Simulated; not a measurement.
# Simulated STM of Ag(111)-c(4x2)-P, fcc site, part 2 of 3

Aim: Tersoff-Hamann images and vacuum spectra of Ag(111)-c(4x2)-P, fcc site.

Plane-wave DFT, PBEsol, built-in PAW (the session's first sound run).

So far, work function, upper face (eV): step 2 (relaxation) 5.36.

## (3) Band densities for the images

This step: plane-wave DFT, PBEsol, built-in PAW; Tersoff-Hamann images.

In the Tersoff-Hamann model the current follows the density of the states between the Fermi level and the bias, at the tip's place. That density is a faint tail, so the mesh is dense, empty bands are added and converged tightly, and narrow windows give the spectrum.

Input file input.yaml:

```yaml
crystal:
  lattice:
    - [5.7841334701, 0.0, 0.0]
    - [0.0, 5.009206524, 0.0]
    - [0.0, 0.0, 26.0376484837]
  atoms:
    - { symbol: Ag, position: [0.0, 0.0, 0.3264503707] }
    - { symbol: Ag, position: [0.25, 0.5, 0.3264503707] }
    - { symbol: Ag, position: [0.5, 0.0, 0.3264503707] }
    - { symbol: Ag, position: [0.75, 0.5, 0.3264503707] }
    - { symbol: Ag, position: [0.0, 0.66666667, 0.4171406879] }
    - { symbol: Ag, position: [0.25, 0.16666667, 0.4171406879] }
    - { symbol: Ag, position: [0.5, 0.66666667, 0.4171406879] }
    - { symbol: Ag, position: [0.75, 0.16666667, 0.4171406879] }
    - { symbol: Ag, position: [0.0014991379, 0.3362617374, 0.5061123595] }
    - { symbol: Ag, position: [0.25, 0.8353078119, 0.505329659] }
    - { symbol: Ag, position: [0.4985008621, 0.3362617374, 0.5061123595] }
    - { symbol: Ag, position: [0.75, 0.8310278101, 0.5053238664] }
    - { symbol: Ag, position: [-0.012084772, -0.006054669, 0.5937830506] }
    - { symbol: Ag, position: [0.25, 0.5243568972, 0.5979975363] }
    - { symbol: Ag, position: [0.512084772, -0.006054669, 0.5937830506] }
    - { symbol: Ag, position: [0.75, 0.4917685734, 0.595559927] }
    - { symbol: P, position: [0.25, 0.1552026409, 0.656237731] }
kpoints:
  mp_grid: { grid: [10, 12, 1] }
hamiltonian:
  xc: pbesol
scf:
  occupations: { method: fermi_dirac, width: 0.05 }
  convergence: { dr2_threshold: 1.0e-09 }
  n_extra_bands: 33
efield:
  axis: 3
  dipole_correction: true
  ramp_position: 0.97
  ramp_width: 0.06
output:
  band_densities:
    - { e_range: [-0.05, 0] }
    - { e_range: [-0.4, 0] }
    - { e_range: [-1.2, 0] }
    - { e_range: [0, 0.05] }
    - { e_range: [0, 0.4] }
    - { e_range: [0, 1.2] }
    - { e_range: [-2.0, -1.8] }
    - { e_range: [-1.8, -1.6] }
    - { e_range: [-1.6, -1.4] }
    - { e_range: [-1.4, -1.2] }
    - { e_range: [-1.2, -1.0] }
    - { e_range: [-1.0, -0.8] }
    - { e_range: [-0.8, -0.6] }
    - { e_range: [-0.6, -0.4] }
    - { e_range: [-0.4, -0.2] }
    - { e_range: [-0.2, 0.0] }
    - { e_range: [0.0, 0.2] }
    - { e_range: [0.2, 0.4] }
    - { e_range: [0.4, 0.6] }
    - { e_range: [0.6, 0.8] }
    - { e_range: [0.8, 1.0] }
    - { e_range: [1.0, 1.2] }
    - { e_range: [1.2, 1.4] }
    - { e_range: [1.4, 1.6] }
    - { e_range: [1.6, 1.8] }
    - { e_range: [1.8, 2.0] }
  band_residual_tolerance: 0.0001
  dos: { projected: true, e_range: [-5, 4] }
  write_potential: true
  write_density: true
  volumetric_format: npy
```

The run is started by

```sh
> dft run input.yaml --threads 4 --pin off --max-ram 12288MiB --backend cpu --events-out ev --progress --plain --runs-dir out
```

Numbers of over 12 decimals in the logs are rounded to 6 here.

The program printed:

```text
[...]
Crystal: 17 atoms, lattice volume = 754.413 Å³
Basis set: ecut = 420 eV, 14761 PW (Γ)
Bands: 188, of which v1, the nominal top of the filled ones, is band 155 counted from 1 (154 counted from 0)
Symmetry: 2 space group operations
[...]
k-points: 42 of 120 (time reversal used)
[...]
SCF iter   1: F=—  HF=-121091.899447 eV  |F-HF|=—  |Δ(HF+E_count)|=         —  Δρ=5.77e-3  dr2=2.73e-1  ethr=1.77e-3  p=-0.117 e·Å  D=-2.81e-2 V/Å  ΔV_dip=0.73 eV  dr2_dipole=1.46e-2  V_vac-E_F(+/−)=5.26/4.53 eV  ⟨swp⟩=7.2  Hψ=33107  notcnv=0  defer=696
[...]
SCF iter  11: F=-121091.852048 eV  HF=-121091.852048 eV  |F-HF|=7.28e-11  |Δ(HF+E_count)|=  9.17e-10  Δρ=1.87e-7  dr2=2.61e-10  ethr=1.00e-12  p=-0.116 e·Å  D=-2.79e-2 V/Å  ΔV_dip=0.73 eV  dr2_dipole=3.75e-11  V_vac-E_F(+/−)=5.37/4.64 eV  ⟨swp⟩=20.8  Hψ=42064  notcnv=0
SCF 1 converged in 11 iterations: F = -121091.852048 eV  dr2 = 2.61e-10
[...]
SCF converged after 11 iterations
Free energy (F): -121091.852048 eV
[...]
Internal energy: -121091.808736 eV  (E = F + TS)
E sigma→0 (E₀):  -121091.830392 eV
Entropy (-TS):   -0.043313 eV (-2.548 meV/atom)
Fermi energy:    3.304427 eV
Dipole field:    D = -0.027929 V/Å  (p = -0.116439 e·Å, saw-weighted, corrected)
Work function:   Φ+ = 5.3688 eV   Φ− = 4.6416 eV
[...]
--- Band table (eV; the first three rows and the last of 42) ---
  k-point 0: bands = [... 151 lower, 2.7901, 3.0585, 3.2806, 3.5230, 3.8649, 4.1515, 4.1757, 4.5337, ... 29 higher]
  k-point 1: bands = [... 151 lower, 2.7986, 3.0650, 3.0714, 3.3088, 3.8056, 3.9606, 4.1430, 4.6076, ... 29 higher]
  k-point 2: bands = [... 151 lower, 2.6056, 2.8897, 3.0906, 3.2467, 3.4758, 4.0250, 4.1198, 4.7288, ... 29 higher]
  k-point 41: bands = [... 151 lower, 1.3841, 1.4242, 2.2358, 2.3469, 2.7885, 3.0037, 3.9940, 4.0774, ... 29 higher]
--- Band densities, each state counted as filled ---
  window                                       electrons  max residual (eV)  cut levels
  e_range: [-0.05, 0]                           0.183333             3.1e-6           0
  e_range: [-0.4, 0]                            2.250000             3.1e-6           0
  e_range: [-1.2, 0]                            6.916667             3.1e-6           0
  e_range: [0, 0.05]                            0.233333             3.2e-6           0
  e_range: [0, 0.4]                             1.750000             1.6e-5           0
  e_range: [0, 1.2]                             6.433333             3.2e-5           0
  e_range: [-2, -1.8]                           0.816667             1.2e-6           0
  e_range: [-1.8, -1.6]                         1.066667             2.0e-6           0
  e_range: [-1.6, -1.4]                         0.816667             1.0e-6           0
  e_range: [-1.4, -1.2]                         0.916667             1.7e-6           0
  e_range: [-1.2, -1]                           1.050000             1.4e-6           0
  e_range: [-1, -0.8]                           1.166667             1.1e-6           0
  e_range: [-0.8, -0.6]                         1.166667             1.5e-6           0
  e_range: [-0.6, -0.4]                         1.283333             1.3e-6           0
  e_range: [-0.4, -0.2]                         1.283333             9.8e-7           0
  e_range: [-0.2, 0]                            0.966667             3.1e-6           0
  e_range: [0, 0.2]                             0.983333             1.5e-5           0
  e_range: [0.2, 0.4]                           0.766667             1.6e-5           0
  e_range: [0.4, 0.6]                           1.133333             1.4e-5           0
  e_range: [0.6, 0.8]                           1.366667             2.3e-5           0
  e_range: [0.8, 1]                             1.033333             3.2e-5           0
  e_range: [1, 1.2]                             1.150000             2.2e-5           0
  e_range: [1.2, 1.4]                           0.650000             3.5e-5           0
  e_range: [1.4, 1.6]                           1.150000             2.6e-5           0
  e_range: [1.6, 1.8]                           1.166667             1.5e-5           0
  e_range: [1.8, 2]                             1.100000             2.6e-5           0
```

It took 3 min on 4 threads of Intel Xeon Platinum 8488C (Sapphire Rapids), shared host; peak memory 6.9 GiB; 12 min of CPU time.

This step gave:

- energy at zero smearing: -121091.8304 eV
- work function, upper face: 5.369 eV
- work function, lower face: 4.642 eV
- dipole along the normal: -0.1164 e·Å
- decay constant at -0.05 V: 1.322 Å⁻¹
- decay constant at -0.4 V: 1.325 Å⁻¹
- decay constant at -1.2 V: 1.353 Å⁻¹
- decay constant at +0.05 V: 1.264 Å⁻¹
- decay constant at +0.4 V: 1.247 Å⁻¹
- decay constant at +1.2 V: 1.218 Å⁻¹
- step between the vacuum levels: 0.7272 eV

Tip height over the top atom over a1 and a2. Constant current at the density 2.254e-06 e/Å^3, sample bias +0.05 V.

Ten even steps from '_' (2.09 Å) to '@' (3.40 Å):
```
##%%%%%%@@@@@@%%%%%%##**++==------==++**
**##%%%%%%%%%%%%%%##**++++==------==++++
****####%%%%%%####****++==--::::::--==++
++****##########****++==--::::..::::--==
==++**************++==--::::......::::--
====++**********++====--::..______..::--
====++++******++++====--::..______..::--
==++++**********++++==--::..______..::--
==++****######****++==--::..______..::--
++**##############**++==--::..__..::--==
**####%%%%%%%%%%####**++==::......::==++
**##%%%%%%@@%%%%%%##**++==--::::::--==++
##%%%%@@@@@@@@@@%%%%##**++==--::--==++**
##%%@@@@@@@@@@@@@@%%##**++==------==++**
##%%@@@@@@@@@@@@@@%%####**++==--==++**##
%%%%@@@@@@@@@@@@@@%%%%##**++======++**##
##%%@@@@@@@@@@@@@@%%####**++======++**##
##%%%%@@@@@@@@@@%%%%##**++====--====++**
```
Columns: a1 from 0 to 0.95; rows upwards: a2 from 0 to 0.944.

Tip height over the top atom over a1 and a2. Constant current at the density 1.682e-05 e/Å^3, sample bias +0.4 V.

Ten even steps from '0' (1.96 Å) to '9' (3.46 Å):
```
67888988876543212345
67788888776542111245
56677777665432111234
45666666654321000123
34556665543211000112
34455555443210000012
34555555543210000012
45566666554321000123
55667776655421000124
56778887765432101234
67788888776542101245
77889998877643212346
78899999887653212356
78999999987654222456
78999999987654323456
78999999987654323456
78999999987654323456
78899999887653222356
```
Columns: a1 from 0 to 0.95; rows upwards: a2 from 0 to 0.944.

Tip height over the top atom over a1 and a2. Constant current at the density 2.494e-08 e/Å^3, sample bias -0.05 V.

Values in Å, 12 rows by 16 columns, each cell a mean:
```
4.54 4.60 4.65 4.68 4.69 4.68 4.64 4.59 4.51 4.42 4.33 4.24 4.21 4.26 4.34 4.44
4.46 4.54 4.59 4.62 4.63 4.62 4.58 4.53 4.43 4.33 4.23 4.13 4.10 4.15 4.24 4.35
4.36 4.45 4.51 4.54 4.55 4.54 4.50 4.43 4.33 4.21 4.08 3.97 3.92 3.98 4.10 4.23
4.30 4.39 4.46 4.50 4.51 4.49 4.45 4.38 4.27 4.14 3.99 3.86 3.80 3.88 4.02 4.16
4.30 4.39 4.45 4.49 4.50 4.49 4.45 4.38 4.27 4.14 4.01 3.88 3.83 3.90 4.03 4.17
4.36 4.44 4.50 4.53 4.54 4.53 4.49 4.43 4.33 4.22 4.11 4.01 3.98 4.03 4.13 4.24
4.46 4.53 4.58 4.61 4.62 4.60 4.57 4.52 4.44 4.35 4.26 4.18 4.15 4.19 4.27 4.37
4.54 4.60 4.64 4.67 4.68 4.67 4.64 4.59 4.52 4.44 4.35 4.29 4.26 4.30 4.37 4.45
4.61 4.66 4.70 4.73 4.74 4.73 4.70 4.66 4.58 4.51 4.43 4.37 4.34 4.38 4.44 4.52
4.63 4.69 4.73 4.75 4.76 4.75 4.72 4.68 4.61 4.54 4.46 4.39 4.37 4.40 4.47 4.55
4.63 4.69 4.73 4.76 4.76 4.75 4.73 4.68 4.61 4.53 4.45 4.39 4.36 4.40 4.47 4.55
4.60 4.66 4.71 4.73 4.74 4.73 4.70 4.66 4.58 4.50 4.41 4.34 4.31 4.35 4.43 4.51
```
Columns: a1 from 0 to 0.95; rows upwards: a2 from 0 to 0.944.

Tip height over the top atom over a1 and a2. Constant current at the density 6.764e-05 e/Å^3, sample bias -1.2 V.

Ten even steps from '0' (1.88 Å) to '9' (3.46 Å):
```
77888988877653222356
67788888776543222345
56677777665432111234
45666666654321101123
34555655543321000123
34455555443210000012
34455555443210000012
44566666544321000123
55667776655421000124
56777877765432111234
67788888776543212345
77889998877653222356
78899999887654323456
78999999987754333457
88999999988764333467
88999999988764333467
78999999987654333456
78899999887654323456
```
Columns: a1 from 0 to 0.95; rows upwards: a2 from 0 to 0.944.

Density over a1 and a2. Constant height 4.5 Å over the top atom, sample bias +0.4 V.

Ten even steps from '0' (1.25 × 1e-7 e/Å³) to '9' (9.40 × 1e-7 e/Å³):
```
34567776543211000112
33456665433210000012
23344544332110000011
12334443321100000001
12233333221100000001
11223332211000000000
11223332211000000000
12233333221100000001
22334443322100000001
23445554432110000011
34556665543210000012
34667776643211000112
45678887654321101123
46789998764321101123
46789998764321111123
46789998764321111123
46789998764321111123
45678887654321101123
```
Columns: a1 from 0 to 0.95; rows upwards: a2 from 0 to 0.944.

Local density of states 4 A over the top atom against energy, zero at the Fermi level; values in e/(Å³ eV):

```tsv
energy (eV)	mean over the cell	over P (atom 17)	over Ag (atom 13)
-1.90	8.4e-7	3.2e-6	9.3e-7
-1.70	1.2e-6	3.5e-6	1.3e-6
-1.50	1.4e-6	4.3e-6	1.7e-6
-1.30	1.6e-6	5.1e-6	2.0e-6
-1.10	2.4e-6	7.1e-6	3.0e-6
-0.90	2.5e-6	6.4e-6	3.0e-6
-0.70	4.7e-6	1.4e-5	5.3e-6
-0.50	4.3e-6	1.4e-5	5.7e-6
-0.30	5.1e-6	1.6e-5	6.2e-6
-0.10	3.5e-6	1.1e-5	4.5e-6
-0.03	1.9e-6	4.3e-6	2.4e-6
0.03	3.6e-6	8.0e-6	4.5e-6
0.10	2.6e-6	7.0e-6	3.5e-6
0.30	4.2e-6	1.2e-5	4.8e-6
0.50	8.1e-6	2.6e-5	9.6e-6
0.70	5.8e-6	1.9e-5	7.4e-6
0.90	5.2e-6	1.3e-5	6.1e-6
1.10	5.6e-6	1.4e-5	6.3e-6
1.30	6.7e-6	1.9e-5	7.5e-6
1.50	7.0e-6	1.7e-5	7.9e-6
1.70	7.7e-6	2.2e-5	9.9e-6
1.90	5.9e-6	1.7e-5	7.5e-6
```

States from -0.4 to 0 eV. Table of planar mean of the window's density by height over the top atom:

```tsv
height over the top atom (Å)	planar mean of the window's density (e/Å³)
1.50	0.00125
1.75	6.6e-4
2.00	3.4e-4
2.25	1.8e-4
2.50	9.2e-5
2.75	4.7e-5
3.00	2.4e-5
3.25	1.3e-5
3.50	6.4e-6
3.75	3.3e-6
4.00	1.7e-6
4.25	8.8e-7
4.50	4.6e-7
4.75	2.4e-7
5.00	1.2e-7
5.25	6.3e-8
5.50	3.3e-8
5.75	1.7e-8
6.00	9.0e-9
6.25	4.8e-9
6.50	2.5e-9
6.75	1.3e-9
7.00	7.3e-10
```

Projected DOS per atom over height of the atomic layer and energy from the Fermi level. Layers: Ag4 Ag4 Ag4 Ag4 P from below.

Ten even steps from '0' (0.05 states/eV) to '9' (4.08 states/eV), each cell a mean:
```
00000
00000
00000
00000
00000
00001
00000
00001
00001
00002
00003
00004
00002
00001
00001
00000
55420
98760
95770
85570
97680
57871
```
Columns: height of the atomic layer (Å) from 8.5 to 17.1 (not evenly spaced); rows upwards: energy from the Fermi level (eV) from -4.97 to 3.92.

Band density in the cb plane at fractional x = 0.250, with atoms of Ag and P within 0.2 Å of it.

Ten steps, logarithmic in the rise over the least value, from '0' (0.00 × 1e-3 Å⁻³) to '9' (3.36 × 1e-3 Å⁻³), each cell a mean:
```
55554322334435654322346777754210000000000000
55544333333369975432224555542100000000000000
55544444433379844543212344321100000000000000
45444444433355345555433333221000000000000000
66444554433345555667865433211000000000000000
88634554432344555558975444321000000000000000
89734444332334555457995555432100000000000000
67644432223344444345874677643210000000000000
55555434333444443223346888764210000000000000
56655368754444443212467888875310000000000000
56655379745554442112468857875320000000000000
56554478745555442113568878875320000000000000
55554335544554443223467899875310000000000000
```
Columns run along c (16.0 Å, from fractional 0.32 to 0.93 of the cell), rows up along b (5.0 Å). Atoms in or near the plane, at fractional coordinates: Ag at (0.33, 0.50), Ag at (0.42, 0.17), Ag at (0.51, 0.84), Ag at (0.60, 0.52), P at (0.66, 0.16).

Band density in the cb plane at fractional x = 0.250, with atoms of Ag and P within 0.2 Å of it.

Ten steps, logarithmic in the rise over the least value, from '0' (0.000 Å⁻³) to '9' (0.074 Å⁻³), each cell a mean:
```
54444444444436654333456788764210000000000000
54444333444468865433345566543100000000000000
44444333333468754444333443321100000000000000
44444433333346534555433332210000000000000000
45434433333334444567875432110000000000000000
67533443333344444469986543221000000000000000
67633444333444444358997555432100000000000000
56434444444445544356775777653210000000000000
44444444444455544345557899865310000000000000
44444346644555543224568999976320000000000000
44444468754555543223578858986421000000000000
44444457634555443223578889986421000000000000
44444444444444443223468999875320000000000000
```
Columns run along c (16.0 Å, from fractional 0.32 to 0.93 of the cell), rows up along b (5.0 Å). Atoms in or near the plane, at fractional coordinates: Ag at (0.33, 0.50), Ag at (0.42, 0.17), Ag at (0.51, 0.84), Ag at (0.60, 0.52), P at (0.66, 0.16).

Band density in the cb plane at fractional x = 0.250, with atoms of Ag and P within 0.2 Å of it.

Values in Å⁻³, 7 rows by 16 columns, each cell a mean:
```
0.02 0.01 0.01 0.01 0.04 0.05 0.01 0.02 0.06 0.05 0.01 0.00 0.00 0.00 0.00 0.00
0.02 0.01 0.01 0.01 0.04 0.05 0.02 0.02 0.02 0.01 0.00 0.00 0.00 0.00 0.00 0.00
0.03 0.01 0.01 0.01 0.01 0.02 0.03 0.08 0.02 0.01 0.00 0.00 0.00 0.00 0.00 0.00
0.07 0.01 0.01 0.01 0.01 0.01 0.02 0.17 0.04 0.02 0.00 0.00 0.00 0.00 0.00 0.00
0.02 0.01 0.02 0.01 0.01 0.01 0.01 0.04 0.10 0.10 0.02 0.00 0.00 0.00 0.00 0.00
0.01 0.01 0.07 0.03 0.01 0.01 0.01 0.04 0.10 0.13 0.03 0.00 0.00 0.00 0.00 0.00
0.01 0.01 0.03 0.02 0.01 0.01 0.01 0.03 0.12 0.14 0.03 0.00 0.00 0.00 0.00 0.00
```
Columns run along c (16.0 Å, from fractional 0.32 to 0.93 of the cell), rows up along b (5.0 Å). Atoms in or near the plane, at fractional coordinates: Ag at (0.33, 0.50), Ag at (0.42, 0.17), Ag at (0.51, 0.84), Ag at (0.60, 0.52), P at (0.66, 0.16).

By hand: a state at energy E under a flat barrier decays with κ = 0.512 √(barrier in eV) Å⁻¹. For the window at +0.05 V the mean barrier is 5.37 − (+0.03) = 5.34 eV, so κ = 1.18 Å⁻¹ for states at the zone centre; the fit gives 1.26 Å⁻¹. It is larger, as for states with momentum along the surface, which decay faster.

Over the biases and setpoints the corrugation runs from 0.66 to 1.8 Å.

## (4) Varying the input

A run with a changed input: it repeats the earlier run that gave the images with kpoints.mp_grid.grid from [10, 12, 1] to [3, 3, 1]; its output block differs too.

input.yaml, the sections that differ from step 3:

```yaml
kpoints:
  mp_grid: { grid: [3, 3, 1] }
output:
  band_densities: [{ e_range: [-0.4, 0] }, { e_range: [0, 0.4] }]
  write_potential: true
  write_density: true
  volumetric_format: npy
# crystal, hamiltonian, scf, efield: as in step 3
```

The program printed:

```text
[...]
Crystal: 17 atoms, lattice volume = 754.413 Å³
Basis set: ecut = 420 eV, 14761 PW (Γ)
Bands: 188, of which v1, the nominal top of the filled ones, is band 155 counted from 1 (154 counted from 0)
Symmetry: 2 space group operations
[...]
k-points: 4 of 9 (time reversal used)
[...]
SCF iter   1: F=—  HF=-121091.655039 eV  |F-HF|=—  |Δ(HF+E_count)|=         —  Δρ=5.66e-3  dr2=3.14e-1  ethr=1.77e-3  p=-0.117 e·Å  D=-2.81e-2 V/Å  ΔV_dip=0.73 eV  dr2_dipole=1.20e-2  V_vac-E_F(+/−)=5.30/4.57 eV  ⟨swp⟩=7.5  Hψ=3168  notcnv=0  defer=69
[...]
SCF iter  12: F=-121091.605706 eV  HF=-121091.605706 eV  |F-HF|=5.09e-10  |Δ(HF+E_count)|=   1.19e-9  Δρ=1.46e-7  dr2=1.87e-10  ethr=1.00e-12  p=-0.125 e·Å  D=-3.01e-2 V/Å  ΔV_dip=0.78 eV  dr2_dipole=1.82e-11  V_vac-E_F(+/−)=5.42/4.63 eV  ⟨swp⟩=3.2  Hψ=1659  notcnv=0
SCF 1 converged in 12 iterations: F = -121091.605706 eV  dr2 = 1.87e-10
[...]
SCF converged after 12 iterations
Free energy (F): -121091.605706 eV
[...]
Internal energy: -121091.535851 eV  (E = F + TS)
E sigma→0 (E₀):  -121091.570779 eV
Entropy (-TS):   -0.069855 eV (-4.109 meV/atom)
Fermi energy:    3.278593 eV
Dipole field:    D = -0.030081 V/Å  (p = -0.125411 e·Å, saw-weighted, corrected)
Work function:   Φ+ = 5.4164 eV   Φ− = 4.6331 eV
[...]
--- Band table (eV) ---
  k-point 0: bands = [... 151 lower, 2.8097, 3.0730, 3.2816, 3.5394, 3.8723, 4.1518, 4.1913, 4.5486, ... 29 higher]
  k-point 1: bands = [... 151 lower, 2.6560, 2.8066, 3.1990, 3.2904, 3.5627, 4.0780, 4.0876, 4.5022, ... 29 higher]
  k-point 2: bands = [... 151 lower, 2.8807, 3.1119, 3.7415, 4.2756, 4.6008, 4.9848, 5.3960, 5.6031, ... 29 higher]
  k-point 3: bands = [... 151 lower, 1.8366, 2.3366, 2.6445, 3.0439, 3.2489, 3.6268, 4.1904, 4.4674, ... 29 higher]
--- Band densities, each state counted as filled ---
  window                                       electrons  max residual (eV)  cut levels
  e_range: [-0.4, 0]                            3.333333             1.7e-6           0
  e_range: [0, 0.4]                             2.222222             3.4e-5           0
```

Run time: 19 s. Hardware: 4 threads; peak memory 2.6 GiB; 65 s of CPU time.

```tsv
quantity	this run	earlier run	difference
work function, upper face (eV)	5.416	5.369	0.048
work function, lower face (eV)	4.633	4.642	-0.0085
dipole along the normal (e·Å)	-0.1254	-0.1164	-0.0090
decay constant at -0.4 V (Å⁻¹)	1.377	1.325	0.052
corrugation at -0.4 V, setpoint from 3 Å (Å)	1.882	1.819	0.063
decay constant at +0.4 V (Å⁻¹)	1.260	1.247	0.013
corrugation at +0.4 V, setpoint from 3 Å (Å)	1.179	1.495	-0.32
```

What moves beyond 0.01 in its unit (for the dipole 0.5 % and 5e-5 e·Å, for corrugations under 0.1 Å a tenth of their size): corrugation at +0.4 V, setpoint from 3 Å (-0.316 Å), dipole along the normal (-0.00897 e·Å), corrugation at -0.4 V, setpoint from 3 Å (+0.0626 Å), decay constant at -0.4 V (+0.0523 Å⁻¹) and work function, upper face (+0.0475 eV), among others.

The change shows in the results, which are not taken further.

(Part 2 of 3 ends here.)

[Logs are printed without paths, hosts, clocks, repeated set-up lines and the standing remarks that a program may print on its own settings, such as how far it seeks lower states.]

[Hosts, paths, dates, database ids (printed as entryN), source tags and the programs' standing remarks are cut or masked in the printed files.]
